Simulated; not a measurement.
# 1T-ZrS2 monolayer in a perpendicular field

Aim: how the 1T-ZrS2 monolayer screens a field along its normal, and what the field does to its bands. A positive field points along +c.

Method: plane-wave DFT, r2SCAN-D4, built-in PAW (set soft_1); PAW set soft_1, in the first sound run; inputs show where later runs differ.

## 1. The structure

The cell holds 3 atoms: 2 S and 1 Zr. Its edges and angles: a = 3.680 Å, b = 3.680 Å, c = 37.351 Å, α = 90.0°, β = 90.0°, γ = 120.0°. Vacuum lies along c.

## 2. Relaxation

The starting cell is a guess, so the in-plane lattice and the atoms are relaxed first, with the slab cut off from its images along the normal.

File input.yaml:

```yaml
crystal:
  lattice:
    - [3.68, 0.0, 0.0]
    - [-1.84, 3.1869734859, 0.0]
    - [0.0, 0.0, 37.3508041319]
  atoms:
    - { symbol: S, position: [0.6666666667, 0.3333333333, 0.4578214686] }
    - { symbol: Zr, position: [0.0, 0.0, 0.5] }
    - { symbol: S, position: [0.3333333333, 0.6666666667, 0.5421785314] }
  periodic: [true, true, false]
kpoints:
  mp_grid: { grid: [12, 12, 1] }
hamiltonian:
  xc: r2scan
  dispersion: d4
  pseudopotentials: { kind: paw, paw: { folder: soft_1 } }
scf:
  occupations: { method: fermi_dirac, width: 0.05 }
  convergence: { dr2_threshold: 1.0e-09 }
relax:
  f_tol: 0.004
  max_steps: 90
  cell: {}
output:
  write_potential: true
  write_density: true
  volumetric_format: npy
```

Started as:

```console
$ dft run input.yaml --threads 4 --pin off --max-ram 6144MiB --backend cpu --events-out ev --progress --plain --runs-dir out
```

Numbers of over 12 decimals in the logs are rounded to 6 here.

What it wrote:

```text
Warning: relax.cell: scf.convergence.dr2_threshold = 1e-9 eV is looser than the 1.73466907448e-10 eV advised for a relaxation that steers and ends on the stress (1e-10 eV for each atom of the cell: 3, times the square of relax.cell.stress_2d_tol = 0.05 N/m over 13.2 Å (the atoms' height at the walk's start and 5 Å past either face), 3.802e-2 GPa, over a crystal's default 0.05). What an SCF threshold leaves in a stress goes as its square root, and in the free energy as the threshold itself, and one threshold admits the most on a small cell: [figures from the program's tests cut] Set scf.convergence.dr2_threshold to 1.73466907448e-10 eV or tighter. [rest of the remark cut]
Engine: dft, aarch64-unknown-linux-gnu
Pseudopotentials: kind: paw
Pseudopotential: S, paw, valence charge 6, recommended cutoff 500 eV (meta_gga), soft_1/S.paw
Pseudopotential: Zr, paw, valence charge 12, recommended cutoff 500 eV (meta_gga), soft_1/Zr.paw
Functional definition: r2SCAN
  parameter k0 = 0.174
  parameter k1 = 0.065
  parameter a1 = 4.9479
  exchange = r2scan_x(k0 = k0, k1 = k1, a1 = a1)
  correlation = r2scan_c
Crystal: 3 atoms, lattice volume = 438.053 Å³
Basis set: ecut = 500 eV, 11201 PW (Γ), exchange–correlation on 108×108×1152 points (64 copies of the dense FFT grid, shifted against one another)
Bands: 16, of which v1, the nominal top of the filled ones, is band 12 counted from 1 (11 counted from 0)
Symmetry: 12 space group operations
Space group: P-3m1 (ITA 164), of the structure as read, at distance tolerance 7.6e-5 Å
k-points: 19 of 144
Non-local potential: S, projectors of the file, l = 0: 2, l = 1: 2, l = 2: 1
Non-local potential: Zr, projectors of the file, l = 0: 3, l = 1: 2, l = 2: 2, l = 3: 1
PAW form: soft (Blöchl's): semilocal exchange-correlation on the pseudo side does not see the compensation charge
PAW frozen core: S, regenerated for the run's functional (the file was generated under x = pbe(κ = 0.804, μ = 0.219515), c = pbe(β = 0.066725))
PAW frozen core: Zr, regenerated for the run's functional (the file was generated under x = pbe(κ = 0.804, μ = 0.219515), c = pbe(β = 0.066725))
PAW one-centre angular grid: S, 302 points (default); XC on 160 Gauss nodes
PAW one-centre angular grid: Zr, 590 points (default); XC on 160 Gauss nodes
Initial density: superposition of atomic densities (neutral atoms: chi_scale 0, normalization atom)
Initial wavefunctions: pseudopotential atomic-orbital guess
Functional: x = r2scan, c = r2scan; τ floored in thin density (d = 2e-4 eV/Å³)
SCF iter   1: F=—  HF=-6012.670120 eV  |F-HF|=—  |Δ(HF+E_count)|=         —  Δρ=2.11e-2  dr2=3.53e0  dr2_τ=1.27e-1  ethr=3.10e-3  ⟨swp⟩=17.4  Hψ=3270  notcnv=0
preconditioner: auto → Resta (q_TF=auto, 1.681 Å⁻¹)  ε∞=1.6  [insulator: Δε(μ)=2.026 eV  Ē_g=8.849 eV  σ=0.050 eV  W_gap=1.00  n_scr=18 (ndim 8)  ℏωp=7.1 eV  f_vac=0.800  D(μ)=0.00/eV (n_scr^D=0)  ε∞_Penn≈1.6  vacuum switching on, ρ_ref=5.7e-3 e/Å³]
SCF iter   2: F=—  HF=-6012.106699 eV  |F-HF|=—  |Δ(HF+E_count)|=   5.63e-1  Δρ=1.07e-2  dr2=1.14e0  dr2_τ=1.72e-1  ethr=3.10e-3  ⟨swp⟩=5.9  Hψ=1089  notcnv=0
SCF iter   3: F=—  HF=-6011.988776 eV  |F-HF|=—  |Δ(HF+E_count)|=   1.18e-1  Δρ=5.90e-3  dr2=1.90e-1  dr2_τ=4.81e-3  ethr=3.10e-3  ⟨swp⟩=4.0  Hψ=714  notcnv=0
SCF iter   4: F=—  HF=-6011.986681 eV  |F-HF|=—  |Δ(HF+E_count)|=   2.10e-3  Δρ=2.51e-3  dr2=2.05e-2  dr2_τ=8.41e-4  ethr=7.93e-4  ⟨swp⟩=2.6  Hψ=629  notcnv=0
SCF iter   5: F=—  HF=-6011.993924 eV  |F-HF|=—  |Δ(HF+E_count)|=   7.24e-3  Δρ=5.46e-4  dr2=8.53e-4  dr2_τ=1.34e-4  ethr=8.54e-5  ⟨swp⟩=3.3  Hψ=704  notcnv=0
SCF iter   6: F=—  HF=-6011.994352 eV  |F-HF|=—  |Δ(HF+E_count)|=   4.28e-4  Δρ=6.72e-5  dr2=1.83e-5  dr2_τ=1.61e-6  ethr=3.55e-6  ⟨swp⟩=3.2  Hψ=689  notcnv=0
SCF iter   7: F=—  HF=-6011.994371 eV  |F-HF|=—  |Δ(HF+E_count)|=   1.92e-5  Δρ=1.29e-5  dr2=6.32e-7  dr2_τ=8.06e-8  ethr=7.63e-8  ⟨swp⟩=3.6  Hψ=671  notcnv=0
SCF iter   8: F=—  HF=-6011.994453 eV  |F-HF|=—  |Δ(HF+E_count)|=   8.13e-5  Δρ=2.77e-6  dr2=7.45e-8  dr2_τ=8.11e-9  ethr=2.64e-9  ⟨swp⟩=3.3  Hψ=697  notcnv=0
SCF iter   9: F=-6011.994453 eV  HF=-6011.994453 eV  |F-HF|=2.31e-10  |Δ(HF+E_count)|=   6.97e-9  Δρ=4.10e-7  dr2=6.91e-10  dr2_τ=9.66e-11  ethr=4.17e-12  ⟨swp⟩=12.4  Hψ=3218  notcnv=0
SCF 1 converged in 9 iterations: F = -6011.994453 eV  dr2 = 6.91e-10
  greatest PAW one-centre occupation: 1.004 electrons in one spin orbital (limit 2), on the Zr atom at site 1 (counted from 0), in its partial waves of l = 0
relax step   1: F+E_penalty+E_count = -6011.99445274 eV  Δ(F+E_penalty+E_count) = +0.000e0 eV  max|allowed force component| = 1.493e0 eV/Å  Δτ_max = 0.0000 Å  P = -2.880 N/m  Ω = 438.053 Å³  fix = [c, alpha, beta]  reactions: c +0.000 N/m  (9 SCF iters, accepted)
Crystal: 3 atoms, lattice volume = 436.494 Å³
Basis set: ecut = 500 eV, 11141 PW (Γ), exchange–correlation on 108×108×1152 points (64 copies of the dense FFT grid, shifted against one another)
Initial density: handed on by an earlier stage of this run
Initial wavefunctions: those handed on with the density
iter 1 solved again at ethr=1.49e-3 eV; its pass at ethr=3.10e-3 eV (dr2=3.58e-1 eV) is discarded
SCF iter   1: F=—  HF=-6012.004819 eV  |F-HF|=—  |Δ(HF+E_count)|=         —  Δρ=4.74e-3  dr2=4.06e-1  dr2_τ=2.93e-1  ethr=1.49e-3  ⟨swp⟩=1.5  Hψ=3521  notcnv=0
preconditioner: auto → Resta (q_TF=auto, 1.682 Å⁻¹)  ε∞=1.7  [insulator: Δε(μ)=1.588 eV  Ē_g=8.238 eV  σ=0.050 eV  W_gap=1.00  n_scr=20 (ndim 8)  ℏωp=7.1 eV  f_vac=0.821  D(μ)=0.00/eV (n_scr^D=0)  ε∞_Penn≈1.7  vacuum switching on, ρ_ref=4.9e-3 e/Å³]
SCF iter   2: F=—  HF=-6012.184550 eV  |F-HF|=—  |Δ(HF+E_count)|=   1.80e-1  Δρ=3.30e-3  dr2=1.37e-1  dr2_τ=1.23e-2  ethr=1.49e-3  ⟨swp⟩=4.6  Hψ=812  notcnv=0
SCF iter   3: F=—  HF=-6012.155104 eV  |F-HF|=—  |Δ(HF+E_count)|=   2.94e-2  Δρ=1.14e-3  dr2=4.93e-3  dr2_τ=6.51e-4  ethr=5.72e-4  ⟨swp⟩=4.3  Hψ=791  notcnv=0
SCF iter   4: F=—  HF=-6012.155491 eV  |F-HF|=—  |Δ(HF+E_count)|=   3.87e-4  Δρ=3.55e-4  dr2=1.15e-3  dr2_τ=6.29e-5  ethr=2.05e-5  ⟨swp⟩=3.6  Hψ=729  notcnv=0
SCF iter   5: F=—  HF=-6012.155395 eV  |F-HF|=—  |Δ(HF+E_count)|=   9.59e-5  Δρ=9.31e-5  dr2=4.11e-5  dr2_τ=1.41e-6  ethr=4.81e-6  ⟨swp⟩=2.8  Hψ=483  notcnv=0
SCF iter   6: F=—  HF=-6012.155407 eV  |F-HF|=—  |Δ(HF+E_count)|=   1.18e-5  Δρ=2.02e-5  dr2=3.91e-6  dr2_τ=1.08e-7  ethr=1.71e-7  ⟨swp⟩=3.5  Hψ=729  notcnv=0
SCF iter   7: F=—  HF=-6012.155408 eV  |F-HF|=—  |Δ(HF+E_count)|=   1.50e-6  Δρ=5.18e-6  dr2=2.08e-7  dr2_τ=9.70e-9  ethr=1.63e-8  ⟨swp⟩=3.4  Hψ=623  notcnv=0
[...]
Crystal: 3 atoms, lattice volume = 439.796 Å³
Basis set: ecut = 500 eV, 11225 PW (Γ), exchange–correlation on 108×108×1152 points (64 copies of the dense FFT grid, shifted against one another)
iter 1 solved again at ethr=2.11e-4 eV; its pass at ethr=3.10e-3 eV (dr2=5.06e-2 eV) is discarded
SCF iter   1: F=—  HF=-6012.243842 eV  |F-HF|=—  |Δ(HF+E_count)|=         —  Δρ=1.65e-3  dr2=4.91e-2  dr2_τ=3.40e-2  ethr=2.11e-4  ⟨swp⟩=1.9  Hψ=3096  notcnv=0
preconditioner: auto → Resta (q_TF=auto, 1.680 Å⁻¹)  ε∞=1.7  [insulator: Δε(μ)=1.631 eV  Ē_g=8.283 eV  σ=0.050 eV  W_gap=1.00  n_scr=18 (ndim 8)  ℏωp=7.1 eV  f_vac=0.815  D(μ)=0.00/eV (n_scr^D=0)  ε∞_Penn≈1.7  vacuum switching on, ρ_ref=5.0e-3 e/Å³]
SCF iter   2: F=—  HF=-6012.205438 eV  |F-HF|=—  |Δ(HF+E_count)|=   3.84e-2  Δρ=1.20e-3  dr2=1.80e-2  dr2_τ=1.62e-3  ethr=2.05e-4  ⟨swp⟩=4.2  Hψ=785  notcnv=0
SCF iter   3: F=—  HF=-6012.202001 eV  |F-HF|=—  |Δ(HF+E_count)|=   3.44e-3  Δρ=3.47e-4  dr2=4.02e-4  dr2_τ=4.29e-5  ethr=7.48e-5  ⟨swp⟩=2.4  Hψ=526  notcnv=0
SCF iter   4: F=—  HF=-6012.202042 eV  |F-HF|=—  |Δ(HF+E_count)|=   4.12e-5  Δρ=1.06e-4  dr2=5.22e-5  dr2_τ=3.22e-6  ethr=1.68e-6  ⟨swp⟩=3.8  Hψ=728  notcnv=0
SCF iter   5: F=—  HF=-6012.202058 eV  |F-HF|=—  |Δ(HF+E_count)|=   1.59e-5  Δρ=2.31e-5  dr2=1.60e-6  dr2_τ=6.93e-8  ethr=2.17e-7  ⟨swp⟩=2.8  Hψ=563  notcnv=0
SCF iter   6: F=—  HF=-6012.202134 eV  |F-HF|=—  |Δ(HF+E_count)|=   7.64e-5  Δρ=3.06e-6  dr2=1.24e-7  dr2_τ=2.30e-9  ethr=6.66e-9  ⟨swp⟩=3.5  Hψ=695  notcnv=0
SCF iter   7: F=—  HF=-6012.202134 eV  |F-HF|=—  |Δ(HF+E_count)|=   2.07e-8  Δρ=7.14e-7  dr2=1.72e-9  dr2_τ=4.06e-10  ethr=5.16e-10  ⟨swp⟩=3.3  Hψ=607  notcnv=0
SCF iter   8: F=-6012.202134 eV  HF=-6012.202134 eV  |F-HF|=1.09e-10  |Δ(HF+E_count)|=   1.04e-9  Δρ=1.33e-7  dr2=9.72e-11  dr2_τ=4.74e-12  ethr=4.17e-12  ⟨swp⟩=13.5  Hψ=2726  notcnv=0
SCF 3 converged in 8 iterations: F = -6012.202134 eV  dr2 = 9.72e-11
relax step   3: F+E_penalty+E_count = -6012.20213416 eV  Δ(F+E_penalty+E_count) = -4.665e-2 eV  max|allowed force component| = 5.658e-2 eV/Å  Δτ_max = 0.0605 Å  P = -0.194 N/m  Ω = 439.796 Å³  energy of the carried Pulay correction = -6.782e-5 eV  fix = [c, alpha, beta]  reactions: c -0.000 N/m  (8 SCF iters, accepted)
[...]
relax step   4: F+E_penalty+E_count = -6012.20245282 eV  Δ(F+E_penalty+E_count) = -3.187e-4 eV  max|allowed force component| = 2.016e-3 eV/Å  Δτ_max = 0.0039 Å  P = -0.022 N/m  Ω = 439.380 Å³  energy of the carried Pulay correction = -5.168e-5 eV  fix = [c, alpha, beta]  reactions: c -0.000 N/m  (7 SCF iters, accepted)
Initial wavefunctions: pseudopotential atomic-orbital guess (no wavefunctions were taken with the density)
iter 1 solved again at ethr=3.56e-7 eV; its pass at ethr=3.10e-3 eV (dr2=8.54e-5 eV) is discarded
SCF iter   1: F=—  HF=-6012.202421 eV  |F-HF|=—  |Δ(HF+E_count)|=         —  Δρ=2.50e-6  dr2=7.01e-9  dr2_τ=2.12e-8  ethr=3.56e-7  ⟨swp⟩=6.3  Hψ=4686  notcnv=0
eigensolver tolerance schedule: the retry pair's looser diagonalisation over-reported the residual by 12191.77 of it (diagonalisation noise at an unbounded share of the residual, at the tolerance the schedule requests for it); recorded, not acted on — ethr = c·dr2/N_el stays at c = 1.0e-1
preconditioner: auto → Resta (q_TF=auto, 1.681 Å⁻¹)  ε∞=1.7  [insulator: Δε(μ)=1.565 eV  Ē_g=8.240 eV  σ=0.050 eV  W_gap=1.00  n_scr=18 (ndim 8)  ℏωp=7.1 eV  f_vac=0.816  D(μ)=0.00/eV (n_scr^D=0)  ε∞_Penn≈1.7  vacuum switching on, ρ_ref=4.9e-3 e/Å³]
SCF iter   2: F=—  HF=-6012.202504 eV  |F-HF|=—  |Δ(HF+E_count)|=   8.36e-5  Δρ=1.44e-6  dr2=8.86e-9  dr2_τ=2.02e-9  ethr=2.92e-11  ⟨swp⟩=6.1  Hψ=1146  notcnv=0
SCF iter   3: F=-6012.202506 eV  HF=-6012.202505 eV  |F-HF|=4.99e-7  |Δ(HF+E_count)|=   7.43e-7  Δρ=9.22e-7  dr2=6.98e-10  dr2_τ=5.66e-10  ethr=4.17e-12  ⟨swp⟩=16.8  Hψ=3268  notcnv=0
SCF 5 converged in 3 iterations: F = -6012.202506 eV  dr2 = 6.98e-10
relax step   5: F+E_penalty+E_count = -6012.20250555 eV  Δ(F+E_penalty+E_count) = -5.273e-5 eV  max|allowed force component| = 2.010e-3 eV/Å  Δτ_max = 0.0000 Å  P = -0.022 N/m  Ω = 439.380 Å³  fix = [c, alpha, beta]  reactions: c -0.000 N/m  stress off target by 2.22e-2 N/m on what of the cell is left free  SCF on the basis re-selected at this cell (its energy is not comparable with the rows above)  (3 SCF iters)
basis re-selected at this cell: Δ(F+E_penalty+E_count) = -5.273e-5 eV, ΔP = -0.000 N/m vs the last step (what re-selecting the basis moved, of the pressure what is left beyond the Pulay correction that the steps carried, after the strain that the cell walked since its last selection, with what the two solves' SCF thresholds leave and, on support functions, any second-order correction that the steps lacked; it is no m [...]
WARN: The output density's exchange-correlation potential varies sharply where the density is thin. Do not read a vacuum level from v_tot or v_xc, or from such a field of the output density. On a cell that repeats whose density bears no net charge and no dipole along the vacuum's axis use v_es (v_loc + v_h of the components); under efield.dipole_correction with no amplitude use v_es + v_field, which holds any externa [...]
SCF converged after 3 iterations
Free energy (F): -6012.202506 eV
Harris-Foulkes:  -6012.202505 eV  (|F-HF|=4.99e-7)
Internal energy: -6012.202506 eV  (E = F + TS)
E sigma→0 (E₀):  -6012.202506 eV
Entropy (-TS):   -0.000000 eV (-0.000 meV/atom)
Fermi energy:    -6.043239 eV
--- Per-component energies (eV) ---
  E_band       = -505.083004
  E_kinetic    = 525.520515
  E_local      = -36451.600609  (includes V_loc(G=0)·N_el)
  E_nonlocal   = 140.667889
  E_hartree    = 17878.050407
  E_xc         = -317.561369
  E_vxc        = -381.209958  (∫ρ·V_xc dr)
  E_paw        = -4214.821252  (= ΣΔE_a)
  E_vpaw       = -115.270630  (= ΣTr[D̂ρ^β])
  E_aug_tail   = -0.000009  (compensation charges beyond the density's cutoff)
  E_vtau       = 20.709654  (kinetic-family band-sum trace: ∫τ·v_τ [+ j·A + Jᵃ·Aᵃ] dr)
  E_ewald      = 16428.112544
  E_disp       = -0.186346  (pairwise vdW)
  E_core_change = -0.384275  (= ΣΔE_core)
  E_smearing   = -0.000000  (= −TS)
  E_closure    = -0.000000  (closes the sum)
  Σ components = -6012.202506   (vs F -6012.202506, Δ=0.00e0)
--- Forces (eV/Å), atoms counted from 1 ---
  atom   1  S      0.00000000    -0.00000000     0.00201039
  atom   2  Zr     0.00000000     0.00000000     0.00000000
  atom   3  S      0.00000000     0.00000000    -0.00201039
  max |Σ_I F_I| component: 4.34e-19 eV/Å
--- 2D stress c σ (N/m, compression-positive) ---
       -0.022211       0.000000       0.000000
       -0.000000      -0.022211       0.000000
        0.000000       0.000000      -0.000000
  P = ½ c Tr σ = -0.0222 N/m
--- Band table (eV; the first three rows and the last of 19) ---
  k-point 0: bands = [... 8 lower, -9.5394, -7.5695, -6.8025, -6.8025, -4.7740, -4.7740, -3.7096, -1.1479]
  k-point 1: bands = [... 8 lower, -9.4964, -7.4123, -7.2397, -6.9923, -4.7002, -4.5331, -3.6259, -1.4844]
  k-point 2: bands = [... 8 lower, -9.3894, -8.1560, -7.3530, -7.1589, -4.7255, -4.0405, -3.3961, -1.8689]
  k-point 18: bands = [... 8 lower, -9.8886, -8.5850, -8.5850, -8.3300, -4.0490, -3.2184, -3.2184, -1.1083]
  the weakly bound empty levels are not read free of the cell's end (no_gap_told)
--- Relaxed structure (4 steps of the walk, 4 accepted, 1 SCFs on fresh bases) ---
  F+E_penalty+E_count = -6012.20250555 eV   max|allowed force component| = 2.010e-3 eV/Å   (the final SCF, on the basis selected at the relaxed cell)
  cell:  # Å, volume = 439.3804 Å³
    - [3.685573, 0, 0]
    - [-1.842787, 3.191800, 0]
    - [0, 0, 37.3508041319]
  atoms:
    - { symbol: S, position: [0.666667, 0.333333, 0.461525] }
    - { symbol: Zr, position: [0, 0, 0.5] }
    - { symbol: S, position: [0.333333, 0.666667, 0.538475] }
```

It took 29 s on 4 threads of Arm Neoverse V2, shared host; peak memory 1.5 GiB; 1.9 min of CPU time.

The steps of the relaxation:

```csv
step,energy less that of the first step (eV),largest force component (eV/Å),volume (Å³)
1,0.0000,1.4933,438.05
2,-0.1610,0.7543,436.49
3,-0.2077,0.0566,439.80
4,-0.2080,0.0020,439.38
5*,-0.2081,0.0020,439.38
```

Relaxation steps marked * repeat the geometry before them on a plane-wave basis chosen anew for their cell, so energy and pressure can jump there.

The run keeps the 12 symmetry operations that it works with, so distortions that break them were not tested.

```csv
cell as run,before,after,change
a (Å),3.680,3.686,+0.2 %
b (Å),3.680,3.686,+0.2 %
```

The atoms that moved most (Å, along periodic axes as changes of fractional coordinates times the final cell, across vacuum about the mean position):

```csv
atom,dx,dy,dz,length
S1,0.000,0.000,0.138,0.138
S3,0.000,0.000,-0.138,0.138
```

Final coordinates:

```xyz
3
Lattice="3.6856 0.0000 0.0000 -1.8428 3.1918 0.0000 0.0000 0.0000 37.3508" Properties=species:S:1:pos:R:3
S     1.8428    1.0639   17.2383
Zr    0.0000    0.0000   18.6754
S     0.0000    2.1279   20.1125
```

The lattice constant a goes from 3.680 to 3.686 Å.

[end of part 1 of 4]

[Logs are printed without paths, hosts, clocks, repeated set-up lines and the standing remarks that a program may print on its own settings, such as how far it seeks lower states.]

[Hosts, paths, dates, database ids (printed as entryN), source tags and the programs' standing remarks are cut or masked in the printed files.]

[Maps of the electrostatic potential energy from the program leave out the sawtooth potential of an applied field or a dipole correction, so their vacuum need not be flat; planar profiles and work functions include it.]
